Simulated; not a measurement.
# Quasiparticle gap of MgI2/MgI2/MgI2 (1T multilayer)

How far does one-shot GW move the PBEsol gap of MgI2/MgI2/MgI2 (1T multilayer)?

Program: an electronic-structure code. Level of theory: PBEsol, then G0W0 on it, plane waves, PAW. Results are calculated unless marked as measured.

Most raw output is cut from this account.

**1. Set-up**

The cell holds 9 atoms: 3 Mg and 6 I. Its edges and angles: a = 4.210 Å, b = 4.210 Å, c = 60.000 Å, α = 90.0°, β = 90.0°, γ = 120.0°. It derives from I2Mg1. Regions: layer 1 (MgI2), 3 atoms (1 Mg and 2 I); layer 2 (MgI2), 3 atoms (1 Mg and 2 I); layer 3 (MgI2), 3 atoms (1 Mg and 2 I). Vacuum lies along c.

The start is a generated structure, not a measured one. At the settings of the band run the largest force is still 0.07 eV/Å. Spin-orbit coupling is left out unless a step names it. The default PAW set here is soft_2. Its files were made with PBE. The Coulomb interaction is cut off across the vacuum.

**2. Relaxation**

A relaxation at this level of theory: leftover forces would pass straight into the levels.

This step: DFT, PBEsol-D3(BJ), plane waves, PAW.

Input file input.yaml:

```yaml
crystal:
  lattice:
    - [4.21, 0.0, 0.0]
    - [-2.105, 3.6459669499, 0.0]
    - [0.0, 0.0, 60.0]
  atoms:
    - { symbol: Mg, position: [0.0, 0.0, 0.391] }
    - { symbol: I, position: [0.3333333333, 0.6666666667, 0.4188333333] }
    - { symbol: I, position: [0.6666666667, 0.3333333333, 0.3631666667] }
    - { symbol: Mg, position: [0.0, 0.0, 0.5] }
    - { symbol: I, position: [0.3333333333, 0.6666666667, 0.5278333334] }
    - { symbol: I, position: [0.6666666667, 0.3333333333, 0.4721666666] }
    - { symbol: Mg, position: [0.0, 0.0, 0.609] }
    - { symbol: I, position: [0.3333333333, 0.6666666667, 0.6368333333] }
    - { symbol: I, position: [0.6666666667, 0.3333333333, 0.5811666667] }
  periodic: [true, true, false]
kpoints:
  mp_grid: { grid: [6, 6, 1] }
hamiltonian:
  xc: pbesol
  dispersion: d3bj
scf:
  occupations: { method: fermi_dirac, width: 0.02 }
relax:
  f_tol: 0.01
  max_steps: 100
  cell: {}
```

Started as:

```
dft run input.yaml --threads 8 --pin off --max-ram 17510MiB --backend cpu --events-out ev --progress --plain --runs-dir out
```

Wall time 29 s (8 threads of Arm Neoverse V1, shared host); peak memory 2.4 GiB; 3.7 min of CPU time.

Step by step:

| step | energy less that of the first step (eV) | largest force component (eV/Å) | volume (Å³) |
| --- | --- | --- | --- |
| 1 | 0.0000 | 0.2493 | 920.97 |
| 2 | -0.1461 | 0.0587 | 880.89 |
| 3 | -0.1319 | 0.2253 | 841.45 |
| 4 | -0.1647 | 0.0287 | 862.86 |
| 5 | -0.1659 | 0.0070 | 859.10 |
| 6 | -0.1660 | 0.0042 | 858.38 |
| 7* | -0.1634 | 0.0042 | 858.38 |

Relaxation steps marked * repeat the geometry before them on a plane-wave basis chosen anew for their cell, so energy and pressure can jump there. Relaxation step 3 was tried and not accepted.

Forces are held to the 12 operations that the run works with; a distortion that breaks them can't arise in this run.

| cell as run | before | after | change |
| --- | --- | --- | --- |
| a (Å) | 4.210 | 4.064 | -3.5 % |
| b (Å) | 4.210 | 4.064 | -3.5 % |

The atoms that moved most (Å, along periodic axes as changes of fractional coordinates times the final cell, across vacuum about the mean position):

| atom | dx | dy | dz | length |
| --- | --- | --- | --- | --- |
| I3 | 0.000 | 0.000 | -0.061 | 0.061 |
| I8 | 0.000 | 0.000 | 0.061 | 0.061 |
| Mg7 | 0.000 | 0.000 | 0.052 | 0.052 |
| Mg1 | 0.000 | 0.000 | -0.052 | 0.052 |
| I9 | 0.000 | 0.000 | 0.049 | 0.049 |
| I2 | 0.000 | 0.000 | -0.049 | 0.049 |

**3. The PBEsol band structure**

The cheap functional maps the bands first; the places of the edges decide which points the dearer methods must see.

This step: DFT, PBEsol, plane waves, PAW.

The cell differs from the one that the last finished run ended in (c 60.000 → 56.300 Å).

Input file input.yaml:

```yaml
crystal:
  lattice:
    - [4.0644261213, 0.0, 0.0]
    - [-2.0322130607, 3.5198962729, 0.0]
    - [0.0, 0.0, 56.3]
  atoms:
    - { symbol: Mg, position: [0.0, 0.0, 0.382909223] }
    - { symbol: I, position: [0.3333333333, 0.6666666667, 0.4126344329] }
    - { symbol: I, position: [0.6666666667, 0.3333333333, 0.353086337] }
    - { symbol: Mg, position: [0.0, 0.0, 0.5] }
    - { symbol: I, position: [0.3333333333, 0.6666666667, 0.529656944] }
    - { symbol: I, position: [0.6666666667, 0.3333333333, 0.470343056] }
    - { symbol: Mg, position: [0.0, 0.0, 0.617090777] }
    - { symbol: I, position: [0.3333333333, 0.6666666667, 0.646913663] }
    - { symbol: I, position: [0.6666666667, 0.3333333333, 0.5873655671] }
  periodic: [true, true, false]
kpoints:
  mp_grid: { grid: [6, 6, 1] }
  band_path:
    path:
      - [0, 0, 0]
      - [0.5, 0, 0]
      - [0.3333333333333, 0.3333333333333, 0]
      - [0, 0, 0]
    npoints: 10
hamiltonian:
  xc: pbesol
scf:
  occupations: { method: fermi_dirac, width: 0.02 }
  n_extra_bands: 7
output:
  eigenvalues: true
  forces: true
  stress: true
  write_density: true
  write_potential: true
  elf: true
  volumetric_format: npy
```

Wall time 13 s (8 threads); peak memory 2.8 GiB.

This step gave:

```yaml
filled_bands: 66
gap: 3.522 eV
valence_top_at: Γ
conduction_bottom_at: k = (0.450, 0.000, 0.000)
least_direct_gap: 3.925 eV
cell_height: 56.3 Å
thickness_between_outer_atoms: 16.54 Å
ionisation_potential_top_face: 6.241 eV
electron_affinity_top_face: 2.719 eV
```

The gap is indirect, with the least direct gap 0.40 eV higher.

The electronic bands at the labelled points (eV, zero at the top of the highest nominally filled band):

| point | band 63 | band 64 | band 65 | band 66 | band 67 | band 68 | band 69 | band 70 |
| --- | --- | --- | --- | --- | --- | --- | --- | --- |
| Γ | -0.04 | -0.04 | 0.00 | 0.00 | 3.92 | 4.28 | 4.71 | 4.75 |
| halfway | -0.42 | -0.29 | -0.29 | -0.20 | 4.28 | 4.51 | 4.67 | 5.32 |
| M | -0.86 | -0.74 | -0.58 | -0.46 | 3.52 | 3.53 | 3.63 | 4.89 |
| halfway | -0.95 | -0.90 | -0.68 | -0.63 | 4.00 | 4.11 | 4.23 | 5.58 |
| K | -0.98 | -0.98 | -0.65 | -0.65 | 3.86 | 4.29 | 4.80 | 5.74 |
| halfway | -0.72 | -0.64 | -0.42 | -0.31 | 4.75 | 4.83 | 4.86 | 5.84 |
| Γ | -0.04 | -0.04 | 0.00 | 0.00 | 3.92 | 4.28 | 4.71 | 4.75 |

ELF in the ca plane at fractional y = 0.000, with atoms of Mg within 0.2 Å of it. It is the smooth field of the valence electrons, not physical close to the nuclei.

Values, 6 rows by 16 columns, each cell a mean:
```
0.00 0.00 0.00 0.00 0.00 0.01 0.06 0.16 0.19 0.24 0.16 0.07 0.01 0.09 0.14 0.29
0.00 0.00 0.00 0.00 0.00 0.09 0.41 0.60 0.30 0.21 0.60 0.40 0.07 0.48 0.57 0.14
0.00 0.00 0.00 0.00 0.02 0.26 0.69 0.72 0.46 0.35 0.71 0.63 0.15 0.70 0.70 0.25
0.00 0.00 0.00 0.00 0.01 0.22 0.65 0.72 0.46 0.35 0.72 0.60 0.14 0.68 0.70 0.25
0.00 0.00 0.00 0.00 0.00 0.05 0.27 0.48 0.21 0.16 0.47 0.28 0.05 0.35 0.44 0.12
0.00 0.00 0.00 0.00 0.00 0.00 0.03 0.10 0.22 0.27 0.09 0.04 0.01 0.05 0.09 0.32
```
Columns run along c (16.0 Å, from fractional 0.23 to 0.51 of the cell), rows up along a (4.1 Å). Atoms in or near the plane, at fractional coordinates: Mg at (0.38, 0.00), Mg at (0.50, 0.00).

Valence density in the ca plane at fractional y = 0.000, with atoms of Mg within 0.2 Å of it. It is the smooth field of the valence electrons, not physical close to the nuclei.

Ten steps, logarithmic in the rise over the least value, from '0' (0 e/Å³) to '9' (24 e/Å³), each cell a mean:
```
00000000000000000000000588500000000000000488
00000000000000000000000133100000000000000134
00000000000000000000110000001100000000111000
00000000000000000001111000011111000001111000
00000000000000000011111000011111000011111100
00000000000000000011211000011211000011211100
00000000000000000011111000011111000011111000
00000000000000000001111000011110000001111000
00000000000000000000000111100000000000000011
00000000000000000000000366300000000000000267
00000000000000000000001699610000000000000599
```
Columns run along c (16.0 Å, from fractional 0.23 to 0.51 of the cell), rows up along a (4.1 Å). Atoms in or near the plane, at fractional coordinates: Mg at (0.38, 0.00), Mg at (0.50, 0.00).

**4. The quasiparticle correction**

Now the one-shot GW correction: screening in the RPA, then the self-energy of the levels asked for.

This step: G0W0 on PBEsol, plane waves, PAW.

input.yaml, the sections that differ from step 3:

```yaml
kpoints:
  mp_grid: { grid: [3, 3, 1] }
scf:
  occupations: { method: fixed }
  convergence: { dr2_threshold: 1.0e-10 }
gw:
  n_empty_bands: 958
  ecut_chi: 65.0
  qp_bands: [v3, c3]
  qp_kpoints: band_edges
  screening: { model: contour_deformation }
# crystal, hamiltonian: as in step 3
# output: removed
```

It took 4.6 min on 8 threads; peak memory 10 GiB; 34 min of CPU time.

Numbers from this step:

```yaml
bands_summed: 1024
plane_waves_in_the_screening_matrix: 993
q_points_in_the_mesh: 9
g0w0_gap_on_the_mesh: 5.296 eV
k_of_the_valence_top: 0, 0, 0
k_of_the_conduction_bottom: 0.3333, 0.3333, 0
starting_gap_on_the_mesh: 3.811 eV
z_at_the_valence_top: 0.7886
z_at_the_conduction_bottom: 0.8087
least_direct_g0w0_gap_on_the_computed_points: 5.497 eV
```

The gap on the mesh goes from 3.81 eV to 5.30 eV, a correction of +1.49 eV, though a band edge has moved to another state. The start differs from the 3.52 eV found before because this mesh misses an edge.

Limits: finite bands, cutoff and mesh; coarse mesh for a sheet; no spin-orbit coupling. v1 is the top filled band, c1 the lowest empty one. The levels before and after the correction (eV, zero at the valence-band top of each column):

|  | conduction bottom | valence top |
| --- | --- | --- |
| Kohn-Sham | 3.81 | 0.00 |
| G0W0 | 5.30 | 0.00 |

|  | level | occupation | energy (eV) |
| --- | --- | --- | --- |
| Kohn-Sham | Γ v3 | 2 | -0.037 |
| Kohn-Sham | Γ v2-v1 | 2 | 0.000 |
| Kohn-Sham | Γ c1 | 0 | 3.910 |
| Kohn-Sham | Γ c2 | 0 | 4.260 |
| Kohn-Sham | Γ c3 | 0 | 4.689 |
| Kohn-Sham | (0.333 0.333 0) v3 | 2 | -0.978 |
| Kohn-Sham | (0.333 0.333 0) v2-v1 | 2 | -0.647 |
| Kohn-Sham | (0.333 0.333 0) c1 | 0 | 3.835 |
| Kohn-Sham | (0.333 0.333 0) c2 | 0 | 4.271 |
| Kohn-Sham | (0.333 0.333 0) c3 | 0 | 4.773 |
| G0W0 | Γ v3 | 2 | -0.073 |
| G0W0 | Γ v2-v1 | 2 | 0.000 |
| G0W0 | Γ c1 | 0 | 5.497 |
| G0W0 | Γ c2 | 0 | 5.925 |
| G0W0 | Γ c3 | 0 | 6.390 |
| G0W0 | (0.333 0.333 0) v3 | 2 | -1.062 |
| G0W0 | (0.333 0.333 0) v2-v1 | 2 | -0.610 |
| G0W0 | (0.333 0.333 0) c1 | 0 | 5.296 |
| G0W0 | (0.333 0.333 0) c2 | 0 | 5.854 |
| G0W0 | (0.333 0.333 0) c3 | 0 | 6.450 |

The parts of the quasiparticle energy at the two band edges (eV; QP = start + Σx + Σc − Vxc):

| run | edge | start | Σx | Σc | Vxc | Z | QP |
| --- | --- | --- | --- | --- | --- | --- | --- |
| G0W0 | valence top | -6.20 | -18.04 | 1.91 | -15.30 | 0.79 | -7.04 |
| G0W0 | conduction bottom | -2.37 | -6.38 | -3.46 | -10.46 | 0.81 | -1.74 |

 Where G0W0 reorders the edges (G0W0), the two states listed lie further apart at the start than the starting gap.

**5. Spin-orbit coupling**

The many-body steps leave out spin-orbit coupling, so its effect is taken from a two-component run, with twice the bands.

This step: DFT, PBEsol with spin-orbit coupling, plane waves, PAW.

input.yaml, the sections that differ from step 4:

```yaml
kpoints:
  mp_grid: { grid: [6, 6, 1] }
  band_path:
    path:
      - [0.0, 0.0, 0.0]
      - [0.5, 0.0, 0.0]
      - [0.3333333333, 0.3333333333, 0.0]
      - [0.45, 0.0, 0.0]
    npoints: 1
scf:
  occupations: { method: fixed }
  n_extra_bands: 14
magnetization:
  noncollinear: true
  spin_orbit: true
output:
  eigenvalues: true
  forces: true
  stress: true
  write_density: true
  write_potential: true
  elf: true
  volumetric_format: npy
# crystal, hamiltonian: as in step 4
# gw: removed
```

The job ended after 96 s (8 threads; peak memory 8 GiB; 12 min of CPU time).

This step gave:

```
gap                             : 3.157 eV
valence top at                  : Γ
conduction bottom at            : k = (0.450, 0.000, 0.000)
least direct gap                : 3.563 eV
cell height                     : 56.3 Å
thickness between outer atoms   : 16.54 Å
ionisation potential (top face) : 5.865 eV
electron affinity (top face)    : 2.709 eV
```

The gap stands −0.37 eV against PBEsol.

With spin-orbit coupling the PBEsol gap goes from 3.522 eV to 3.157 eV, a change of −0.366 eV, read at the same corners and edge points and on the mesh. G0W0 puts an edge on another state, which the coupling shifts by another amount, so no sum is formed.

**6. Summary of results**

| Property | Result |
| --- | --- |
| PBEsol gap | 3.52 eV, indirect |
| G0W0 gap on the mesh | 5.30 eV, from k = Γ to k = (0.333, 0.333, 0.000) |
| GW settings | 3×3×1 mesh, 958 empty bands, screening to 65 eV |
| known limits | not at the basis limit; coarse mesh for a sheet; no spin-orbit coupling |

The correction moves the gap on the mesh from 3.81 eV to 5.30 eV (+1.49 eV). The two states that bound the G0W0 gap shift by −0.84 and +0.62 eV on the run's own scale; in a sheet such absolute shifts are far from their band limit. G0W0 reorders the edges: its gap runs from Γ to (0.333, 0.333, 0.000), states that lie 3.83 eV apart in PBEsol. Like for like they move by +1.46 eV; the correction varies over the zone, so a rigid shift is only rough here. Z is 0.79 and 0.81 at the edges, as usual for well-defined quasiparticles. The GW step took 4.6 min, about 21 times the 13 s of the PBEsol step. The run is at finite bands, cutoff and mesh; with a second rung (461 bands and 36 eV gave 5.16 eV, 1024 bands and 65 eV 5.30 eV), a line in one over the bands estimates the limit at 5.41 eV on this mesh. The mesh in the plane is coarse for a sheet; gap and any exciton binding can still move on denser ones. The many-body steps are scalar-relativistic: spin-orbit coupling is not in them.

[Paths, hosts, dates, memory and timing lines, banners, echoed tables and standing remarks are left out of the program output.]

[Logs are printed without paths, hosts, clocks, repeated set-up lines and the standing remarks that a program may print on its own settings, such as how far it seeks lower states.]

[Runs of the session that timed out or met a known fault of the program may be left out.]

[Cells called generated may have been cut or substituted from an entry of the Crystallography Open Database or the Materials Project.]

[Hosts, paths, dates, database ids (printed as entryN), source tags and the programs' standing remarks are cut or masked in the printed files.]
